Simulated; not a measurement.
**Current against voltage: bond stretched by 1.5 Å, between Pt atomic chains**

Is the junction ohmic, and where does the voltage drop?

Main program and level: unnamed code; DFT PBE, plane waves, PAW; current against voltage, self-consistent under bias.

## 1. The starting structure

The cell holds 34 atoms: 34 Pt. Its edges and angles: a = 6.000 Å, b = 6.000 Å, c = 94.040 Å, α = 90.0°, β = 90.0°, γ = 90.0°. Electrodes: Pt atomic chain; the apex atoms were set 3.880 Å apart. Regions: lower lead, 17 atoms (17 Pt); upper lead, 17 atoms (17 Pt). Vacuum lies along a, b and c.

## 2. The sweep under bias

Vacuum beyond both ends lets the two leads hold different Fermi levels, and the density is solved anew at each bias. Each lead has 17 atoms, since a wire screens slowly.

The input, input.yaml:

```yaml
crystal:
  lattice:
    - [6.0, 0.0, 0.0]
    - [0.0, 6.0, 0.0]
    - [0.0, 0.0, 94.04]
  atoms:
    - { symbol: Pt, position: [0.5, 0.5, 0.0], spin: 0.6 }
    - { symbol: Pt, position: [0.5, 0.5, 0.025308379], spin: 0.6 }
    - { symbol: Pt, position: [0.5, 0.5, 0.050616759], spin: 0.6 }
    - { symbol: Pt, position: [0.5, 0.5, 0.075925138], spin: 0.6 }
    - { symbol: Pt, position: [0.5, 0.5, 0.101233518], spin: 0.6 }
    - { symbol: Pt, position: [0.5, 0.5, 0.126541897], spin: 0.6 }
    - { symbol: Pt, position: [0.5, 0.5, 0.151850276], spin: 0.6 }
    - { symbol: Pt, position: [0.5, 0.5, 0.177158656], spin: 0.6 }
    - { symbol: Pt, position: [0.5, 0.5, 0.202467035], spin: 0.6 }
    - { symbol: Pt, position: [0.5, 0.5, 0.227775415], spin: 0.6 }
    - { symbol: Pt, position: [0.5, 0.5, 0.253083794], spin: 0.6 }
    - { symbol: Pt, position: [0.5, 0.5, 0.278392174], spin: 0.6 }
    - { symbol: Pt, position: [0.5, 0.5, 0.303700553], spin: 0.6 }
    - { symbol: Pt, position: [0.5, 0.5, 0.329008932], spin: 0.6 }
    - { symbol: Pt, position: [0.5, 0.5, 0.354317312], spin: 0.6 }
    - { symbol: Pt, position: [0.5, 0.5, 0.379625691], spin: 0.6 }
    - { symbol: Pt, position: [0.5, 0.5, 0.404934071], spin: 0.6 }
    - { symbol: Pt, position: [0.5, 0.5, 0.446193109], spin: 0.6 }
    - { symbol: Pt, position: [0.5, 0.5, 0.471501489], spin: 0.6 }
    - { symbol: Pt, position: [0.5, 0.5, 0.496809868], spin: 0.6 }
    - { symbol: Pt, position: [0.5, 0.5, 0.522118248], spin: 0.6 }
    - { symbol: Pt, position: [0.5, 0.5, 0.547426627], spin: 0.6 }
    - { symbol: Pt, position: [0.5, 0.5, 0.572735006], spin: 0.6 }
    - { symbol: Pt, position: [0.5, 0.5, 0.598043386], spin: 0.6 }
    - { symbol: Pt, position: [0.5, 0.5, 0.623351765], spin: 0.6 }
    - { symbol: Pt, position: [0.5, 0.5, 0.648660145], spin: 0.6 }
    - { symbol: Pt, position: [0.5, 0.5, 0.673968524], spin: 0.6 }
    - { symbol: Pt, position: [0.5, 0.5, 0.699276903], spin: 0.6 }
    - { symbol: Pt, position: [0.5, 0.5, 0.724585283], spin: 0.6 }
    - { symbol: Pt, position: [0.5, 0.5, 0.749893662], spin: 0.6 }
    - { symbol: Pt, position: [0.5, 0.5, 0.775202042], spin: 0.6 }
    - { symbol: Pt, position: [0.5, 0.5, 0.800510421], spin: 0.6 }
    - { symbol: Pt, position: [0.5, 0.5, 0.825818801], spin: 0.6 }
    - { symbol: Pt, position: [0.5, 0.5, 0.85112718], spin: 0.6 }
magnetization:
  spin_polarized: true
kpoints:
  mp_grid: { grid: [1, 1, 1] }
scf:
  occupations: { method: fermi_dirac, width: 0.1 }
hamiltonian:
  xc: pbe
output:
  current_voltage:
    leads: [[10, 11], [22, 23]]
    bias: [0.3, 0.6, 1.0, 1.5]
    electrode_ends: [16, 17]
    kmesh: [1, 1]
  write_potential: true
  write_density: true
  volumetric_format: npy
basis:
  ecutwfc: "340 eV"
```

The run is started by

```
$ dft run input.yaml --threads 8 --pin off --max-ram 16384MiB --backend cpu --events-out ev --progress --plain --runs-dir out
```

Numbers of over 12 decimals in the logs are rounded to 6 here.

Log:

```text
Warning: basis.ecutwfc = 340 eV is below the records' recommended 420 eV, and the density's cutoff is lower with it unless basis.ecutrho_ratio is high enough to keep the records' density cutoff: compare with a run at a higher cutoff
Engine: dft, aarch64-unknown-linux-gnu
Pseudopotentials: kind: paw
Pseudopotential: Pt, paw, valence charge 18, recommended cutoff 420 eV (normal), Pt.paw
Functional definition: PBE
  parameter kappa = 0.804
  parameter beta = 0.066725
  exchange = pbe_x(kappa = kappa, mu = beta*pi^2/3)
  correlation = pbe_c(beta = beta)
Crystal: 34 atoms, lattice volume = 3385.440 Å³
Basis set: ecut = 340 eV, 47927 PW (Γ)
Bands: 380, of which v1, the nominal top of the filled ones, is band 306 counted from 1 (305 counted from 0)
Symmetry: 16 space group operations
Space group: P4/mmm (ITA 123), of the structure as read, at distance tolerance 1.5e-4 Å
Magnetic group: BNS 123.339 (UNI 999), of the structure as read, at distance tolerance 1.5e-4 Å
k-points: 1
Non-local potential: Pt, projectors of the file, l = 0: 3, l = 1: 2, l = 2: 2, l = 3: 1
PAW form: soft (Blöchl's): semilocal exchange-correlation on the pseudo side does not see the compensation charge
PAW one-centre angular grid: Pt, 590 points (default); XC on 64 Gauss nodes
Initial density: superposition of atomic densities (neutral atoms: chi_scale 0, normalization atom)
Starting moments: Σ|m| = 20.4 μB on 34 of 34 sites
Initial wavefunctions: pseudopotential atomic-orbital guess
Functional: x = pbe(κ = 0.804, μ = 0.219515), c = pbe(β = 0.066725)
SCF iter   1: F=—  HF=-425689.937357 eV  |F-HF|=—  |Δ(HF+E_count)|=         —  Δρ=2.09e-2 (↑2.09e-2 ↓1.41e-2)  dr2=2.72e1  dr2_m=1.93e0  M=6.859 μB ∫|m|=6.992 μB  β_m=0.30  ethr=3.10e-3  ⟨swp⟩=6.0  Hψ=2839  notcnv=0  defer=24
Mixer restart at iter 1: flushing history
preconditioner: auto → none  [metal: Δε(μ)=0.077 eV  Ē_g=5.229 eV  σ=0.100 eV  W_gap=0.19  n_scr=444 (ndim 8)  ℏωp=11.8 eV  f_vac=0.636  D(μ)=71.82/eV (n_scr^D=410)  sad-step TF]
SCF iter   2: F=—  HF=-425691.712784 eV  |F-HF|=—  |Δ(HF+E_count)|=    1.78e0  Δρ=1.42e-2 (↑1.42e-2 ↓1.01e-2)  dr2=1.18e1  dr2_m=1.16e0  M=5.901 μB ∫|m|=6.069 μB  β_m=0.57  ethr=3.10e-3  ⟨swp⟩=2.0  Hψ=889  notcnv=0  defer=51
SCF iter   3: F=—  HF=-425726.341750 eV  |F-HF|=—  |Δ(HF+E_count)|=    3.46e1  Δρ=2.04e-2 (↑1.53e-2 ↓2.04e-2)  dr2=4.35e3  dr2_m=4.68e-1  M=3.693 μB ∫|m|=3.831 μB  β_m=0.30  ethr=1.94e-3  ⟨swp⟩=7.5  Hψ=2409  notcnv=0  defer=76  recentre
SCF iter   4: F=—  HF=-425712.053596 eV  |F-HF|=—  |Δ(HF+E_count)|=    1.43e1  Δρ=1.99e-2 (↑1.36e-2 ↓1.99e-2)  dr2=7.38e3  dr2_m=7.42e-1  M=5.674 μB ∫|m|=6.026 μB  β_m=0.16  ethr=1.94e-3  ⟨swp⟩=4.5  Hψ=1209  notcnv=0  defer=60
SCF iter   5: F=—  HF=-425702.736087 eV  |F-HF|=—  |Δ(HF+E_count)|=    9.32e0  Δρ=1.67e-2 (↑9.94e-3 ↓1.67e-2)  dr2=3.19e3  dr2_m=8.69e-1  M=6.230 μB ∫|m|=6.855 μB  β_m=0.08  ethr=1.94e-3  ⟨swp⟩=3.0  Hψ=928  notcnv=0  defer=74
SCF iter   6: F=—  HF=-425694.817135 eV  |F-HF|=—  |Δ(HF+E_count)|=    7.92e0  Δρ=5.29e-3 (↑4.28e-3 ↓5.29e-3)  dr2=1.98e2  dr2_m=1.92e-1  M=4.181 μB ∫|m|=4.789 μB  β_m=0.09  ethr=1.94e-3  ⟨swp⟩=3.0  Hψ=903  notcnv=0  defer=70
SCF iter   7: F=—  HF=-425694.549219 eV  |F-HF|=—  |Δ(HF+E_count)|=   2.68e-1  Δρ=3.74e-3 (↑2.99e-3 ↓3.74e-3)  dr2=2.18e1  dr2_m=1.08e-1  M=3.454 μB ∫|m|=4.157 μB  β_m=0.06  ethr=1.94e-3  ⟨swp⟩=3.0  Hψ=904  notcnv=0  defer=70
SCF iter   8: F=—  HF=-425694.386455 eV  |F-HF|=—  |Δ(HF+E_count)|=   1.63e-1  Δρ=1.43e-3 (↑1.08e-3 ↓1.43e-3)  dr2=8.30e-1  dr2_m=2.91e-2  M=3.119 μB ∫|m|=4.123 μB  β_m=0.07  ethr=1.94e-3  ⟨swp⟩=2.0  Hψ=773  notcnv=0  defer=60
SCF iter   9: F=—  HF=-425694.382791 eV  |F-HF|=—  |Δ(HF+E_count)|=   3.66e-3  Δρ=1.05e-3 (↑1.01e-3 ↓1.05e-3)  dr2=2.16e-1  dr2_m=2.05e-2  M=2.953 μB ∫|m|=4.018 μB  β_m=0.09  ethr=1.36e-4  ⟨swp⟩=1.5  Hψ=761  notcnv=0  defer=70
[...]
iteration 31: the SCF's residuals had fallen too slowly under its mixing. It goes on by minimising its free energy, and can end on another state than longer mixing would; under `scf.algorithm: density_mixing` no SCF does so, but by `scf.convergence.dm_fallback`
[...]
SCF 1 converged in 43 iterations: F = -425694.421791 eV  dr2 = 1.60e-8
  greatest PAW one-centre occupation: 1.000 electrons in one spin orbital (limit 2), on the Pt atom at site 31 (counted from 0), in its partial waves of l = 0
iteration 43: the least curvature of the free energy that was read at this close is 0.046 (0.378 in the run's own bands): near zero (its residual is 0.090), and the free energy falls along no way that was tried (none was if the reading's last walks met no value under 0.05)
From beside the converged state, stage 1: an SCF sets out from a point there. Its free energy F lies at F - F(close) = +3.659e-2 eV
Symmetry: 1 space group operations
Initial density: handed on by an earlier stage of this run
Starting moments: Σ|m| = 20.4 μB on 34 of 34 sites; this step starts from the density that it was given
Initial wavefunctions: those handed on with the density
[...]
preconditioner: auto → none  [metal: Δε(μ)=0.023 eV  Ē_g=5.247 eV  σ=0.100 eV  W_gap=0.06  n_scr=444 (ndim 8)  ℏωp=11.8 eV  f_vac=0.635  D(μ)=63.92/eV (n_scr^D=366)]
[...]
SCF iter  10: F=—  HF=-425694.421792 eV  |F-HF|=—  |Δ(HF+E_count)|=   7.57e-7  Δρ=5.13e-6 (↑4.69e-6 ↓5.13e-6)  dr2=3.41e-4  dr2_m=6.92e-9  M=1.672 μB ∫|m|=2.733 μB  ethr=1.44e-7  ⟨swp⟩=2.0  Hψ=1696  notcnv=0
SCF iter  11: F=—  HF=-425694.421791 eV  |F-HF|=—  |Δ(HF+E_count)|=   2.17e-7  Δρ=3.80e-6 (↑3.53e-6 ↓3.80e-6)  dr2=2.19e-4  dr2_m=3.69e-9  M=1.672 μB ∫|m|=2.733 μB  ethr=5.58e-8  ⟨swp⟩=2.0  Hψ=1696  notcnv=0
SCF iter  12: F=—  HF=-425694.421791 eV  |F-HF|=—  |Δ(HF+E_count)|=   2.36e-7  Δρ=1.59e-6 (↑1.55e-6 ↓1.59e-6)  dr2=2.75e-5  dr2_m=4.68e-10  M=1.671 μB ∫|m|=2.732 μB  ethr=3.58e-8  ⟨swp⟩=2.0  Hψ=1699  notcnv=0
SCF iter  13: F=—  HF=-425694.421791 eV  |F-HF|=—  |Δ(HF+E_count)|=   3.41e-8  Δρ=1.05e-6 (↑1.03e-6 ↓1.05e-6)  dr2=2.06e-5  dr2_m=8.16e-11  M=1.671 μB ∫|m|=2.732 μB  ethr=4.49e-9  ⟨swp⟩=1.0  Hψ=1528  notcnv=0
SCF iter  14: F=—  HF=-425694.421791 eV  |F-HF|=—  |Δ(HF+E_count)|=   1.37e-8  Δρ=7.93e-7 (↑7.68e-7 ↓7.93e-7)  dr2=1.14e-5  dr2_m=7.64e-11  M=1.671 μB ∫|m|=2.732 μB  ethr=3.36e-9  ⟨swp⟩=1.0  Hψ=1528  notcnv=0
SCF iter  15: F=—  HF=-425694.421791 eV  |F-HF|=—  |Δ(HF+E_count)|=   1.39e-8  Δρ=2.52e-7 (↑2.34e-7 ↓2.52e-7)  dr2=6.08e-7  dr2_m=2.10e-11  M=1.671 μB ∫|m|=2.733 μB  ethr=1.86e-9  ⟨swp⟩=1.0  Hψ=1528  notcnv=0
[...]
smearing (spin ↓): bands 304 to 305 share 0.936 electrons (they would hold 1.164 with every lower band full and every higher one empty; bands counted from 0; each is filled to between 0.4682 and 0.4682 of a full level; at each k-point the levels lie within 4.4e-16 eV, against a smearing width of 0.1000 eV). The entropy term TS of this state is 2.1623 eV
bias +0 V, iteration  1: dr2 1.66e1 eV, mean Fermi level -1.7004 eV
bias +0 V, iteration  2: dr2 5.16e0 eV, mean Fermi level -1.7063 eV
bias +0 V, iteration  3: dr2 2.08e-1 eV, mean Fermi level -1.7132 eV
bias +0 V, iteration  4: dr2 4.20e-2 eV, mean Fermi level -1.7159 eV
bias +0 V, iteration  5: dr2 1.09e-2 eV, mean Fermi level -1.7087 eV
bias +0 V, iteration  6: dr2 4.01e-2 eV, mean Fermi level -1.7126 eV
bias +0 V, iteration  7: dr2 1.21e-2 eV, mean Fermi level -1.7115 eV
bias +0 V, iteration  8: dr2 3.36e-3 eV, mean Fermi level -1.7106 eV
bias +0 V, iteration  9: dr2 7.84e-3 eV, mean Fermi level -1.7097 eV
bias +0 V, iteration 10: dr2 3.60e-3 eV, mean Fermi level -1.7094 eV
bias +0 V, iteration 11: dr2 3.66e-4 eV, mean Fermi level -1.7105 eV
bias +0 V, iteration 12: dr2 8.07e-5 eV, mean Fermi level -1.7104 eV
bias +0 V, iteration 13: dr2 5.95e-5 eV, mean Fermi level -1.7106 eV
bias +0 V, iteration 14: dr2 1.45e-5 eV, mean Fermi level -1.7106 eV
bias +0 V, iteration 15: dr2 1.33e-5 eV, mean Fermi level -1.7105 eV
bias +0 V, iteration 16: dr2 1.40e-5 eV, mean Fermi level -1.7105 eV
bias +0 V, iteration 17: dr2 8.73e-6 eV, mean Fermi level -1.7105 eV
bias +0 V, iteration 18: dr2 5.72e-6 eV, mean Fermi level -1.7105 eV
bias +0 V, iteration 19: dr2 2.19e-6 eV, mean Fermi level -1.7105 eV
bias +0 V, iteration 20: dr2 6.66e-7 eV, mean Fermi level -1.7105 eV
bias +0 V, iteration 21: dr2 9.41e-8 eV, mean Fermi level -1.7105 eV
bias +0.3 V, iteration  1: dr2 4.44e2 eV, mean Fermi level -1.7061 eV
bias +0.3 V, iteration  2: dr2 1.62e1 eV, mean Fermi level -1.7113 eV
bias +0.3 V, iteration  3: dr2 5.34e0 eV, mean Fermi level -1.7111 eV
bias +0.3 V, iteration  4: dr2 1.35e-1 eV, mean Fermi level -1.7114 eV
bias +0.3 V, iteration  5: dr2 6.42e-2 eV, mean Fermi level -1.7102 eV
bias +0.3 V, iteration  6: dr2 2.03e-2 eV, mean Fermi level -1.7096 eV
bias +0.3 V, iteration  7: dr2 4.54e-3 eV, mean Fermi level -1.7092 eV
bias +0.3 V, iteration  8: dr2 1.44e-3 eV, mean Fermi level -1.7093 eV
bias +0.3 V, iteration  9: dr2 6.38e-4 eV, mean Fermi level -1.7092 eV
bias +0.3 V, iteration 10: dr2 2.77e-4 eV, mean Fermi level -1.7091 eV
bias +0.3 V, iteration 11: dr2 1.64e-4 eV, mean Fermi level -1.7091 eV
bias +0.3 V, iteration 12: dr2 2.91e-5 eV, mean Fermi level -1.7091 eV
bias +0.3 V, iteration 13: dr2 5.07e-5 eV, mean Fermi level -1.7091 eV
bias +0.3 V, iteration 14: dr2 1.37e-5 eV, mean Fermi level -1.7091 eV
bias +0.3 V, iteration 15: dr2 6.54e-6 eV, mean Fermi level -1.7091 eV
bias +0.3 V, iteration 16: dr2 3.11e-6 eV, mean Fermi level -1.7091 eV
bias +0.3 V, iteration 17: dr2 6.55e-7 eV, mean Fermi level -1.7091 eV
bias +0.3 V, iteration 18: dr2 1.07e-7 eV, mean Fermi level -1.7091 eV
bias +0.3 V, iteration 19: dr2 5.20e-8 eV, mean Fermi level -1.7091 eV
[...]
bias +1.5 V, iteration 17: dr2 7.06e-6 eV, mean Fermi level -1.6940 eV
bias +1.5 V, iteration 18: dr2 1.56e-5 eV, mean Fermi level -1.6941 eV
bias +1.5 V, iteration 19: dr2 2.81e-6 eV, mean Fermi level -1.6940 eV
bias +1.5 V, iteration 20: dr2 6.92e-6 eV, mean Fermi level -1.6940 eV
bias +1.5 V, iteration 21: dr2 2.92e-6 eV, mean Fermi level -1.6940 eV
bias +1.5 V, iteration 22: dr2 1.63e-6 eV, mean Fermi level -1.6940 eV
bias +1.5 V, iteration 23: dr2 8.34e-7 eV, mean Fermi level -1.6940 eV
bias +1.5 V, iteration 24: dr2 1.67e-7 eV, mean Fermi level -1.6940 eV
bias +1.5 V, iteration 25: dr2 2.14e-7 eV, mean Fermi level -1.6940 eV
bias +1.5 V, iteration 26: dr2 3.01e-7 eV, mean Fermi level -1.6940 eV
bias +1.5 V, iteration 27: dr2 1.04e-7 eV, mean Fermi level -1.6940 eV
bias +1.5 V, iteration 28: dr2 6.59e-8 eV, mean Fermi level -1.6940 eV
transmission: 20 of 120 steps passed
transmission: 32 of 120 steps passed
[...]
transmission: 120 of 120 steps passed
WARN: The output density's exchange-correlation potential varies sharply where the density is thin. Do not read a vacuum level from v_tot or v_xc, or from such a field of the output density. On a cell that repeats whose density bears no net charge and no dipole along the vacuum's axis use v_es (v_loc + v_h of the components); under efield.dipole_correction with no amplitude use v_es + v_field, which holds any externa [...]
SCF converged after 43 iterations
Stability not told: the SCF's own minimisation came to no verdict on its close, and a probe of this close did not settle it; the lowest value that the minimisation read is 7.4e-2 (residual 7.4e-2): no lower mode is shown, and none is ruled out
Magnetization: 1.6713 μB (306.8357 up, 305.1643 down)
Absolute magnetization: 2.7351 μB (∫|ρ↑−ρ↓|, with the PAW one-centre terms)
Spin contamination: 0.0899 ħ² per cell (⟨S²⟩ above its minimum at these occupations)
Per-site moments (μB) at R_I (Å): [(0.196755, 0.981750), (0.147170, 0.981750), (0.025721, 0.981750), (-0.052253, 0.981750), (-0.031825, 0.981750), (0.030141, 0.981750), (0.039842, 0.981750), (-0.00241781, 0.981750), (-0.032518, 0.981750), (-0.00530399, 0.981750), (0.036382, 0.981750), (0.029260, 0.981750), (-0.025204, 0.981750), (-0.045334, 0.981750), (0.019439, 0.981750), (0.124262, 0.981750), (0.168951, 0.981750),  [...]
Free energy (F): -425694.421791 eV
Harris-Foulkes:  -425694.421791 eV  (|F-HF|=1.61e-8)
Internal energy: -425692.259533 eV  (E = F + TS)
E sigma→0 (E₀):  -425693.340662 eV
Entropy (-TS):   -2.162258 eV (-63.596 meV/atom)
Fermi energy:    -1.733075 eV
--- Per-component energies (eV) ---
  E_band       = -18816.900588
  E_kinetic    = 21620.693464
  E_local      = -353668.021235  (includes V_loc(G=0)·N_el)
  E_nonlocal   = 6854.333913
  E_hartree    = 163201.104217
  E_xc         = -8789.912694
  E_vxc        = -10135.640808  (∫ρ·V_xc dr)
  E_paw        = -321472.720694  (= ΣΔE_a)
  E_vpaw       = -9890.549775  (= ΣTr[D̂ρ^β])
  E_aug_tail   = 0.019333  (compensation charges beyond the density's cutoff)
  E_ewald      = 66562.244162
  E_smearing   = -2.162258  (= −TS)
  E_closure    = -0.000000  (closes the sum)
  Σ components = -425694.421791   (vs F -425694.421791, Δ=0.00e0)
--- Band table (eV) ---
  k-point 0 ↑: bands = [... 302 lower, -1.8332, -1.8221, -1.7986, -1.7986, -1.7728, -1.7728, -1.6651, -1.6584, ... 70 higher]
  k-point 0 ↓: bands = [... 302 lower, -1.7720, -1.7600, -1.7203, -1.7203, -1.6933, -1.6933, -1.6267, -1.6166, ... 70 higher]
--- Current–voltage curve ---
  leads      : [10, 11] from 94.04 to 132.12 and [22, 23] from 136.00 to 174.08 Å, reservoirs outside 118.27 and 149.85
  electrodes : end at 132.12 and 136.00 Å
  density    : 417 bands, filled at a thermal energy of 2.585e-2 eV; current at 300 K
  bias (V)   current (A)   every other point   every other energy   edges, levels   drop (V)   electrons moved   misfit (meV)   iterations
        +0      0.0000e0                   -             0.0000e0        0.0000e0     +0.000            0.00e0           62.9   21
      +0.3     1.2839e-5                   -            1.2839e-5      2.2192e-10     +0.237           1.62e-2           65.1   19
      +0.6     2.4135e-5                   -            2.4135e-5      2.7783e-11     +0.483           3.33e-2           66.3   15
        +1     3.6340e-5                   -            3.6340e-5      3.1148e-12     +0.819           5.65e-2           64.0   15
      +1.5     4.9251e-5                   -            4.9252e-5       1.3441e-9     +1.266           8.70e-2           66.1   28
  At 0 V the conductance is 4.3344e-5 S, 1.2040e14 S/m².
```

Wall time 45 min (8 threads of Arm Neoverse V2, shared host); peak memory 8.7 GiB; 5.8 h of CPU time.

The column dr2 measures how far the density is from self-consistency, as an energy; F and HF (Harris–Foulkes) agree once it is small.

This step gave:

```
conductance at zero bias    : 0.5594 G₀
current at the highest bias : 49.25 μA
largest misfit of the leads : 66.32 meV
```

Cell area 36.000 Å^2. The current through one cell by bias:

```tsv
bias (V)	current (μA)	current ampere up (μA)	current ampere dn (μA)
0.000	0	0	0
0.300	12.8	6.63	6.21
0.600	24.1	12.3	11.9
1.000	36.3	18.7	17.6
1.500	49.3	25.9	23.4
```

Bias 0 V. Table of transmission and channels at 0 V by energy, zero at the mean Fermi level:

```tsv
energy (eV)	transmission, up	transmission, down	channels left up	channels left dn	channels right up	channels right dn
-0.259	0.618	0.405	4	4	4	4
-0.233	0.625	0.418	4	4	4	4
-0.207	0.629	0.431	4	4	4	4
-0.181	0.629	0.444	4	4	4	4
-0.155	0.626	0.457	4	4	4	4
-0.129	0.620	0.470	4	4	4	4
-0.103	0.613	0.483	4	4	4	4
-0.078	0.605	0.496	4	4	4	4
-0.052	0.597	0.508	4	4	4	4
-0.026	0.590	0.521	4	4	4	4
0.000	0.584	0.533	4	4	4	4
0.026	0.578	0.546	4	4	4	4
0.052	0.573	0.560	4	4	4	4
0.078	0.568	0.576	4	4	4	4
0.103	0.564	0.594	4	4	4	4
0.129	0.561	0.616	4	4	4	4
0.155	0.559	0.645	4	4	4	4
0.181	0.558	0.686	4	4	4	4
0.207	0.560	0.738	4	4	4	4
0.233	0.569	0.784	4	4	4	4
0.259	0.478	0.787	3	4	3	4
```

Bias 0.6 V. Transmission and channels at 0.6 V against energy, zero at the mean Fermi level:

```tsv
energy (eV)	transmission, up	transmission, down	channels left up	channels left dn	channels right up	channels right dn
-0.569	0.460	0.319	6	6	4	4
-0.517	0.477	0.336	6	6	4	4
-0.465	0.489	0.353	6	6	4	4
-0.439	0.494	0.361	6	6	4	4
-0.388	0.501	0.378	6	6	4	4
-0.336	0.506	0.395	6	6	4	4
-0.284	0.511	0.412	6	6	4	4
-0.259	0.514	0.420	6	6	4	4
-0.207	0.520	0.438	4	6	4	4
-0.155	0.527	0.457	4	6	4	4
-0.103	0.536	0.479	4	4	4	4
-0.078	0.541	0.491	4	4	4	4
-0.052	0.549	0.504	4	4	4	4
-0.026	0.465	0.516	4	4	3	4
0.000	0.518	0.526	4	4	3	4
0.026	0.524	0.534	4	4	3	4
0.078	0.529	0.548	4	4	3	4
0.103	0.531	0.552	4	4	3	3
0.155	0.532	0.564	4	4	3	3
0.207	0.534	0.572	4	4	3	3
0.259	0.535	0.575	4	4	3	3
0.284	0.536	0.575	4	4	3	3
0.336	0.538	0.571	4	4	3	3
0.388	0.542	0.562	4	4	3	3
0.439	0.551	0.549	4	4	3	3
0.465	0.553	0.541	4	4	3	3
0.517	0.523	0.521	4	4	1	3
0.569	0.502	0.512	3	4	1	3
```

Bias 1.5 V. The transmission and channels at 1.5 V by energy, zero at the mean Fermi level:

```tsv
energy (eV)	transmission, up	transmission, down	channels left up	channels left dn	channels right up	channels right dn
-1.034	0.317	0.177	4	4	4	4
-0.957	0.310	0.201	4	4	4	4
-0.879	0.332	0.230	4	4	4	4
-0.776	0.369	0.274	6	6	4	4
-0.698	0.391	0.306	6	6	4	4
-0.620	0.398	0.333	6	6	4	4
-0.543	0.396	0.353	6	6	4	4
-0.491	0.399	0.364	6	6	4	4
-0.465	0.293	0.370	6	6	3	4
-0.362	0.388	0.407	6	6	3	4
-0.284	0.399	0.421	6	6	3	3
-0.207	0.413	0.426	6	6	3	3
-0.129	0.427	0.422	6	6	3	3
-0.052	0.445	0.415	6	6	3	3
0.000	0.464	0.409	6	6	3	3
0.026	0.476	0.407	6	6	3	3
0.052	0.420	0.404	6	6	1	3
0.129	0.434	0.392	6	6	1	3
0.207	0.450	0.382	6	6	1	1
0.284	0.468	0.394	4	4	1	1
0.362	0.485	0.409	4	4	1	1
0.465	0.506	0.430	4	4	1	1
0.543	0.519	0.447	4	4	1	1
0.620	0.530	0.462	4	4	1	1
0.698	0.540	0.475	4	4	1	1
0.776	0.547	0.485	4	4	1	1
0.879	0.555	0.492	4	4	1	1
0.957	0.563	0.492	4	4	1	1
1.034	0.558	0.512	3	3	1	1
```

Table of Hartree potential energy less that at 0 V, planar mean by z:

```tsv
z (Å)	0.3 V (eV)	0.6 V (eV)	1 V (eV)	1.5 V (eV)
90	0.0710	0.145	0.246	0.372
95	0.147	0.297	0.499	0.749
100	0.146	0.296	0.499	0.754
105	0.137	0.279	0.472	0.720
110	0.130	0.266	0.449	0.680
115	0.123	0.249	0.419	0.641
120	0.118	0.236	0.392	0.605
125	0.115	0.231	0.385	0.594
130	0.113	0.229	0.388	0.594
135	-0.0732	-0.150	-0.256	-0.388
140	-0.119	-0.249	-0.423	-0.652
145	-0.118	-0.242	-0.416	-0.645
150	-0.121	-0.249	-0.426	-0.660
155	-0.127	-0.262	-0.443	-0.677
160	-0.133	-0.269	-0.453	-0.689
165	-0.141	-0.282	-0.469	-0.708
170	-0.146	-0.289	-0.481	-0.723
175	-0.135	-0.266	-0.440	-0.660
180	-0.0234	-0.0439	-0.0688	-0.100
```

(Part 1 of 2 ends here.)

[Logs are printed without paths, hosts, clocks, repeated set-up lines and the standing remarks that a program may print on its own settings, such as how far it seeks lower states.]

[Hosts, paths, dates, database ids (printed as entryN), source tags and the programs' standing remarks are cut or masked in the printed files.]
